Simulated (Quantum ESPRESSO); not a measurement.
# The (110) face of zinc-blende AlAs (10-atom slab): surface electronic structure, part 2 of 5

How far below the vacuum do the levels of the (110) face of zinc-blende AlAs (10-atom slab) lie, and where along the normal do they sit?

Quantum ESPRESSO 7.5; DFT, PBEsol, plane waves, ultrasoft GBRV pseudopotentials, scalar-relativistic.

So far: The structure; Relaxation.

## 3. Self-consistent run

The self-consistent run comes first.

scf.in reads:

```
&control
  calculation = 'scf'
  prefix = 'pes'
  outdir = './tmp'
  pseudo_dir = './pp'
  tprnfor = .true.
/
&system
  ibrav = 0
  nat = 10
  ntyp = 2
  ecutwfc = 40.0
  ecutrho = 200.0
  occupations = 'smearing'
  nbnd = 35
  smearing = 'fd'
  degauss = 0.00147
/
&electrons
  conv_thr = 6e-08
  mixing_beta = 0.3
  electron_maxstep = 120
  mixing_mode = 'local-TF'
/
ATOMIC_SPECIES
As 74.9216 as_pbesol_v1.uspp.F.UPF
Al 26.9815 al_pbesol_v1.uspp.F.UPF
CELL_PARAMETERS angstrom
 4.002931360 0.000000000 0.000000000
 0.000000000 5.661001570 0.000000000
 0.000000000 0.000000000 22.305862650
ATOMIC_POSITIONS crystal
As 0.500000000 0.280259040 0.690258940
Al 0.000000000 0.075070490 0.657926200
Al 0.500000000 0.490324790 0.593643220
As 0.000000000 0.742708740 0.589544760
Al 0.000000000 0.000000000 0.500000000
As 0.500000000 0.250000000 0.500000000
Al 0.500000000 0.490324790 0.406356780
As 0.000000000 0.742708740 0.410455240
Al 0.000000000 0.075070490 0.342073800
As 0.500000000 0.280259040 0.309741060
K_POINTS automatic
8 6 1 0 0 0
```

On the command line:

```console
OMP_NUM_THREADS=1 mpirun -n 4 pw.x -nk 4 -in scf.in > scf.out
```

Output:

```text
[banner, memory and clock lines left out]
Program PWSCF v.7.5 starts

          URL

     Message from routine setup:
     using ibrav=0 with symmetry is DISCOURAGED, use correct ibrav instead

     G-vector sticks info

     bravais-lattice index     =            0
     lattice parameter (alat)  =       7.5644  a.u.
     unit-cell volume          =    3411.0418 (a.u.)^3
     number of atoms/cell      =           10
     number of atomic types    =            2
     number of electrons       =        40.00
     number of Kohn-Sham states=           35
     kinetic-energy cutoff     =      40.0000  Ry
     charge density cutoff     =     200.0000  Ry
     scf convergence threshold =      6.0E-08
     mixing beta               =       0.3000
     number of iterations used =            8  local-TF  mixing
     Exchange-correlation= SLA  PW   PSX  PSC
                           (   1   4  10   8   0   0   0)

     celldm(1)=   7.564444  celldm(2)=   0.000000  celldm(3)=   0.000000
     celldm(4)=   0.000000  celldm(5)=   0.000000  celldm(6)=   0.000000

     crystal axes: (cart. coord. in units of alat)
               a(1) = (   1.000000   0.000000   0.000000 )
               a(2) = (   0.000000   1.414214   0.000000 )
               a(3) = (   0.000000   0.000000   5.572382 )

     reciprocal axes: (cart. coord. in units 2 pi/alat)
               b(1) = (  1.000000  0.000000  0.000000 )
               b(2) = (  0.000000  0.707107  0.000000 )
               b(3) = (  0.000000  0.000000  0.179456 )

     PseudoPot. # 1 for As read from file:
     ./pp/as_pbesol_v1.uspp.F.UPF
     Pseudo is Ultrasoft + core correction, Zval =  5.0
     Generated by new atomic code, or converted to UPF format
     Using radial grid of  875 points,  6 beta functions with:
                l(1) =   0
                l(2) =   0
                l(3) =   1
                l(4) =   1
                l(5) =   2
                l(6) =   2
     Q(r) pseudized with  8 coefficients,  rinner =    1.300   1.300   1.300
                                                       1.300   1.300

     PseudoPot. # 2 for Al read from file:
     ./pp/al_pbesol_v1.uspp.F.UPF
     Pseudo is Ultrasoft + core correction, Zval =  3.0
     Generated by new atomic code, or converted to UPF format
     Using radial grid of  893 points,  3 beta functions with:
                l(1) =   0
                l(2) =   1
                l(3) =   2
     Q(r) pseudized with  8 coefficients,  rinner =    0.900   0.900   0.900
                                                       0.900   0.900

     atomic species   valence    mass     pseudopotential
     As                5.00    74.92160     As( 1.00)
     Al                3.00    26.98150     Al( 1.00)

      4 Sym. Ops. (no inversion) found

   Cartesian axes

     site n.     atom                  positions (alat units)
         1        As     tau(   1) = (   0.5000000   0.3963463   3.8463865  )
         2        Al     tau(   2) = (   0.0000000   0.1061657   3.6662161  )
         3        Al     tau(   3) = (   0.5000000   0.6934242   3.3080068  )
         4        As     tau(   4) = (   0.0000000   1.0503491   3.2851686  )
         5        Al     tau(   5) = (   0.0000000   0.0000000   2.7861910  )
         6        As     tau(   6) = (   0.5000000   0.3535535   2.7861910  )
         7        Al     tau(   7) = (   0.5000000   0.6934242   2.2643752  )
         8        As     tau(   8) = (   0.0000000   1.0503491   2.2872134  )
         9        Al     tau(   9) = (   0.0000000   0.1061657   1.9061659  )
        10        As     tau(  10) = (   0.5000000   0.3963463   1.7259955  )

     number of k points=    20  Fermi-Dirac smearing, width (Ry)=  0.0015
                       cart. coord. in units 2pi/alat
        k(    1) = (   0.0000000   0.0000000   0.0000000), wk =   0.0416667
        k(    2) = (   0.0000000   0.1178511   0.0000000), wk =   0.0833333
        k(    3) = (   0.0000000   0.2357022   0.0000000), wk =   0.0833333
        k(    4) = (   0.0000000  -0.3535533   0.0000000), wk =   0.0416667
        k(    5) = (   0.1250000   0.0000000   0.0000000), wk =   0.0833333
        k(    6) = (   0.1250000   0.1178511   0.0000000), wk =   0.1666667
        k(    7) = (   0.1250000   0.2357022   0.0000000), wk =   0.1666667
        k(    8) = (   0.1250000  -0.3535533   0.0000000), wk =   0.0833333
        k(    9) = (   0.2500000   0.0000000   0.0000000), wk =   0.0833333
        k(   10) = (   0.2500000   0.1178511   0.0000000), wk =   0.1666667
        k(   11) = (   0.2500000   0.2357022   0.0000000), wk =   0.1666667
        k(   12) = (   0.2500000  -0.3535533   0.0000000), wk =   0.0833333
        k(   13) = (   0.3750000   0.0000000   0.0000000), wk =   0.0833333
        k(   14) = (   0.3750000   0.1178511   0.0000000), wk =   0.1666667
        k(   15) = (   0.3750000   0.2357022   0.0000000), wk =   0.1666667
        k(   16) = (   0.3750000  -0.3535533   0.0000000), wk =   0.0833333
        k(   17) = (  -0.5000000   0.0000000   0.0000000), wk =   0.0416667
        k(   18) = (  -0.5000000   0.1178511   0.0000000), wk =   0.0833333
        k(   19) = (  -0.5000000   0.2357022   0.0000000), wk =   0.0833333
        k(   20) = (  -0.5000000  -0.3535533   0.0000000), wk =   0.0416667

     Dense  grid:   162899 G-vectors     FFT dimensions: (  36,  50, 192)

     Smooth grid:   116673 G-vectors     FFT dimensions: (  32,  45, 180)

     Initial potential from superposition of free atoms

     starting charge      39.9871, renormalised to      40.0000

     negative rho (up, down):  2.422E-04 0.000E+00
     Starting wfcs are   40 randomized atomic wfcs

     per-process dynamical memory:   162.3 Mb

     Self-consistent Calculation

     iteration #  1     ecut=    40.00 Ry     beta= 0.30
     Davidson diagonalization with overlap
     ethr =  1.00E-02,  avg # of iterations =  3.7

     Threshold (ethr) on eigenvalues was too large:
     Diagonalizing with lowered threshold

     Davidson diagonalization with overlap
     ethr =  9.77E-04,  avg # of iterations =  1.1

     negative rho (up, down):  4.565E-06 0.000E+00

     total energy              =    -233.44849328 Ry
     estimated scf accuracy    <       0.39937153 Ry

     iteration #  2     ecut=    40.00 Ry     beta= 0.30
     Davidson diagonalization with overlap
     ethr =  9.98E-04,  avg # of iterations =  1.0

     total energy              =    -233.35354319 Ry
     estimated scf accuracy    <       0.24255188 Ry

     iteration #  3     ecut=    40.00 Ry     beta= 0.30
     Davidson diagonalization with overlap
[...]
Davidson diagonalization with overlap
     ethr =  2.86E-06,  avg # of iterations =  3.4

     negative rho (up, down):  1.289E-03 0.000E+00

     total energy              =    -233.38241305 Ry
     estimated scf accuracy    <       0.00076925 Ry

     iteration #  9     ecut=    40.00 Ry     beta= 0.30
     Davidson diagonalization with overlap
     ethr =  1.92E-06,  avg # of iterations =  5.9

     negative rho (up, down):  8.100E-04 0.000E+00

     total energy              =    -233.38252961 Ry
     estimated scf accuracy    <       0.00011707 Ry

     iteration # 10     ecut=    40.00 Ry     beta= 0.30
     Davidson diagonalization with overlap
     ethr =  2.93E-07,  avg # of iterations =  2.6

     negative rho (up, down):  2.852E-04 0.000E+00

     total energy              =    -233.38262023 Ry
     estimated scf accuracy    <       0.00008885 Ry

     iteration # 11     ecut=    40.00 Ry     beta= 0.30
     Davidson diagonalization with overlap
     ethr =  2.22E-07,  avg # of iterations =  7.7

     negative rho (up, down):  3.313E-04 0.000E+00

     total energy              =    -233.38263819 Ry
     estimated scf accuracy    <       0.00001027 Ry

     iteration # 12     ecut=    40.00 Ry     beta= 0.30
     Davidson diagonalization with overlap
     ethr =  2.57E-08,  avg # of iterations =  4.0

     negative rho (up, down):  4.514E-04 0.000E+00

     total energy              =    -233.38264581 Ry
     estimated scf accuracy    <       0.00000386 Ry

     iteration # 13     ecut=    40.00 Ry     beta= 0.30
     Davidson diagonalization with overlap
     ethr =  9.66E-09,  avg # of iterations =  6.0

     negative rho (up, down):  5.258E-04 0.000E+00

     total energy              =    -233.38264692 Ry
     estimated scf accuracy    <       0.00000040 Ry

     iteration # 14     ecut=    40.00 Ry     beta= 0.30
     Davidson diagonalization with overlap
     ethr =  9.96E-10,  avg # of iterations =  4.0

     negative rho (up, down):  4.769E-04 0.000E+00

     total energy              =    -233.38264709 Ry
     estimated scf accuracy    <       0.00000012 Ry

     iteration # 15     ecut=    40.00 Ry     beta= 0.30
     Davidson diagonalization with overlap
     ethr =  3.06E-10,  avg # of iterations =  2.2

     negative rho (up, down):  4.686E-04 0.000E+00

     End of self-consistent calculation

          k = 0.0000 0.0000 0.0000 ( 14611 PWs)   bands (ev):

   -12.4656 -11.8711 -11.0858 -10.6645 -10.6163  -6.0857  -5.4576  -4.6303
    -4.4167  -3.3997  -3.2104  -2.8064  -2.7901  -2.2750  -2.2134  -1.5919
    -1.2735  -1.1515  -1.0539  -0.8105   0.6952   1.1114   1.3181   1.9046
     2.1773   2.5058   3.2864   3.3767   3.6213   3.7095   3.9431   4.2711
     4.3358   4.4969   4.7641

          k = 0.0000 0.1179 0.0000 ( 14585 PWs)   bands (ev):

   -12.3777 -11.8049 -11.0852 -10.7828 -10.7446  -5.9189  -5.7492  -4.8595
    -4.0371  -3.4057  -3.3030  -2.6978  -2.4512  -2.2053  -2.1549  -1.5816
    -1.4080  -1.1422  -1.0973  -1.0117   0.8102   1.3924   1.4976   1.9243
     2.0270   2.3991   2.9929   3.1013   3.7679   3.9184   4.1090   4.2211
     4.2730   4.4546   4.7638

          k = 0.0000 0.2357 0.0000 ( 14576 PWs)   bands (ev):

   -12.1233 -11.6262 -11.2752 -10.9856 -10.9530  -6.0530  -5.6432  -5.1122
    -4.0716  -3.4541  -2.7508  -2.4297  -2.1375  -2.0116  -2.0022  -1.5896
    -1.4439  -1.4195  -1.3747  -1.0791   1.0738   1.4152   1.6377   1.8192
     2.2089   2.6190   2.8578   3.0529   3.6901   3.7366   3.9284   4.3306
     4.3760   4.5329   4.8893

          k = 0.0000-0.3536 0.0000 ( 14602 PWs)   bands (ev):

   -11.7770 -11.6789 -11.4666 -11.1285 -10.9900  -6.1511  -5.6178  -5.0569
    -4.2038  -3.5838  -2.2563  -2.0665  -2.0129  -1.9507  -1.8236  -1.8063
    -1.6001  -1.5221  -1.3656  -1.3197   1.2781   1.3508   1.5309   1.9842
     2.1970   2.7221   3.0555   3.2131   3.3873   3.7229   3.8355   4.3885
     4.4025   4.5012   4.7297

          k = 0.1250 0.0000 0.0000 ( 14539 PWs)   bands (ev):

[...]
4.4392   4.5102   4.5962

          k = 0.1250 0.1179 0.0000 ( 14595 PWs)   bands (ev):

[...]
4.4317   4.5404   4.8107

          k = 0.1250 0.2357 0.0000 ( 14593 PWs)   bands (ev):

[...]
4.4153   4.5583   4.9096

          k = 0.1250-0.3536 0.0000 ( 14622 PWs)   bands (ev):

[...]
4.2736   4.4572   4.5491

          k = 0.2500 0.0000 0.0000 ( 14567 PWs)   bands (ev):

[...]
4.8205   4.9076   5.3649

          k = 0.2500 0.1179 0.0000 ( 14562 PWs)   bands (ev):

[...]
4.7189   4.8755   5.1219

          k = 0.2500 0.2357 0.0000 ( 14578 PWs)   bands (ev):

[...]
4.8944   5.0845   5.1182

          k = 0.2500-0.3536 0.0000 ( 14600 PWs)   bands (ev):

[...]
4.9022   5.1909   5.2678

          k = 0.3750 0.0000 0.0000 ( 14575 PWs)   bands (ev):

[...]
5.1225   5.3267   5.7707

          k = 0.3750 0.1179 0.0000 ( 14553 PWs)   bands (ev):

[...]
5.1389   5.3783   5.4828

          k = 0.3750 0.2357 0.0000 ( 14546 PWs)   bands (ev):

[...]
4.8548   5.2952   5.3722

          k = 0.3750-0.3536 0.0000 ( 14540 PWs)   bands (ev):

[...]
4.5062   5.3175   5.6093

          k =-0.5000 0.0000 0.0000 ( 14584 PWs)   bands (ev):

[...]
5.0520   5.4774   5.6062

          k =-0.5000 0.1179 0.0000 ( 14546 PWs)   bands (ev):

[...]
5.5688   5.6940   5.8777

          k =-0.5000 0.2357 0.0000 ( 14560 PWs)   bands (ev):

   -11.1963 -10.9995 -10.9020 -10.4371 -10.3415  -6.3763  -5.9326  -5.8872
    -5.7406  -5.6098  -3.6127  -3.5104  -3.4662  -2.9443  -2.6369  -2.3595
    -2.2890  -1.8777  -1.4505  -1.2530   0.8268   1.0059   2.0446   2.1745
     2.3644   2.7546   3.1943   3.6176   3.7967   4.2281   4.4441   4.6391
     5.4125   5.4816   5.5634

          k =-0.5000-0.3536 0.0000 ( 14584 PWs)   bands (ev):

   -11.1719 -10.9821 -10.8837 -10.4273 -10.3354  -6.5606  -6.0533  -6.0295
    -5.7138  -5.5144  -3.7802  -3.7063  -3.3336  -2.9459  -2.4636  -2.3560
    -2.3200  -1.8890  -1.2978  -1.2383   0.8141   1.6658   2.1388   2.4355
     2.6589   3.4113   3.4333   3.7728   3.8097   3.9641   4.3197   4.3683
     4.9705   5.1828   5.5915

     the Fermi energy is    -0.4682 ev

!    total energy              =    -233.38264708 Ry
     estimated scf accuracy    <       0.00000001 Ry
     smearing contrib. (-TS)   =      -0.00000000 Ry
     internal energy E=F+TS    =    -233.38264708 Ry

     The total energy is F=E-TS. E is the sum of the following terms:
     one-electron contribution =    -515.65249751 Ry
     hartree contribution      =     267.97577818 Ry
     xc contribution           =    -177.44442919 Ry
     ewald contribution        =     191.73850144 Ry

     convergence has been achieved in  15 iterations

     negative rho (up, down):  4.686E-04 0.000E+00

     Forces acting on atoms (cartesian axes, Ry/au):

     atom    1 type  1   force =     0.00000000   -0.00015688    0.00111369
     atom    2 type  2   force =     0.00000000   -0.00067703   -0.00029263
     atom    3 type  2   force =     0.00000000   -0.00003893   -0.00105298
     atom    4 type  1   force =     0.00000000    0.00088399   -0.00002621
     atom    5 type  2   force =     0.00000000   -0.00949121    0.00000000
     atom    6 type  1   force =     0.00000000    0.00946892    0.00000000
     atom    7 type  2   force =    -0.00000000   -0.00003893    0.00105298
     atom    8 type  1   force =     0.00000000    0.00088399    0.00002621
     atom    9 type  2   force =    -0.00000000   -0.00067703    0.00029263
     atom   10 type  1   force =     0.00000000   -0.00015688   -0.00111369

     Total force =     0.013680     Total SCF correction =     0.000098

     XML data file, charge density, pseudopotentials, collected wavefunctions

                                        0.00s GPU  (     416 calls)
```

Elapsed: 71 s, on 4 MPI ranks of Intel Xeon 6975P-C (Granite Rapids), shared host.

This step gave:

| Quantity | Value |
| --- | --- |
| free energy | -3175.3327 eV |
| Fermi energy | -0.4682 eV |
| gap on the k-mesh | 0.6850 eV |

## 4. Planar potential and vacuum level

pp.x writes the bare plus Hartree potential and average.x takes its planar mean, whose flat part in the vacuum is the vacuum level.

pp.in reads:

```
&inputpp
  prefix = 'pes'
  outdir = './tmp'
  filplot = 'v.dat'
  plot_num = 11
/
```

average.in reads:

```
1
v.dat
1.0
400
3
3.779
```

On the command line:

```console
OMP_NUM_THREADS=1 pp.x -in pp.in > pp.out
OMP_NUM_THREADS=1 average.x < average.in > average.out
```

Output:

```text
[banner, memory and clock lines left out]
Program POST-PROC v.7.5 starts

          URL

     ./tmp/pes.save/

     IMPORTANT: XC functional enforced from input :
     Exchange-correlation= PBESOL
                           (   1   4  10   8   0   0   0)
     Any further DFT definition will be discarded
     Please, verify this is what you really want

     G-vector sticks info

     negative rho (up, down):  4.686E-04 0.000E+00

     Calling punch_plot, plot_num =  11
     Writing data to file  v.dat
     Message from routine chdens:
     namelist plot not found or invalid, exiting
```

It took 3.4 s on 1 MPI rank.

This step gave:

| Property | Result |
| --- | --- |
| ionisation potential, upper face | 5.356 eV |
| upper vacuum level less the lowest empty level (Kohn–Sham affinity) | 4.671 eV |
| ionisation potential, lower face | 5.356 eV |

The planar mean, electrostatic potential oscillates, so the rows of the table below give means over windows of 1 Å about each position, cut where the curve ends. Its maxima inside the range that stand out by 2 % of the span (Å: eV): 6.9: 13.8, 8.2: -1.57, 9.2: 9.93, 10.1: 0.687, 11.2: 10.3, 12.2: 0.687, 13.1: 9.93, 14.1: -1.57, 15.4: 13.8. Its minima: 6.2: 2.31, 7.6: -3.38, 8.5: -2.53, 9.8: -0.479, 10.5: -0.761, 11.8: -0.761, 12.5: -0.479, 13.8: -2.53, 14.7: -3.38, 16.1: 2.31.

From the valence-band maximum. Table of planar mean, electrostatic potential by z; means over each step:

```csv
z (Å),"planar mean, electrostatic potential (eV)"
0.50,5.36
1.50,5.36
2.50,5.36
3.50,5.35
4.50,5.32
5.50,4.73
6.50,7.55
7.50,1.18
8.50,0.109
9.50,4.73
10.50,1.82
11.50,4.64
12.50,2.01
13.50,3.50
14.50,-1.89
15.50,9.27
16.50,3.99
17.50,5.27
18.50,5.35
19.50,5.36
20.50,5.36
21.50,5.36
```

(Continued in part 3 of 5.)

[Logs are printed without paths, hosts, clocks, repeated set-up lines and the standing remarks that a program may print on its own settings, such as how far it seeks lower states.]

[Hosts, paths, dates, database ids (printed as entryN), source tags and the programs' standing remarks are cut or masked in the printed files.]

[Maps of the electrostatic potential energy from the unnamed code leave out the sawtooth potential of an applied field or a dipole correction, so their vacuum need not be flat; work functions include it.]
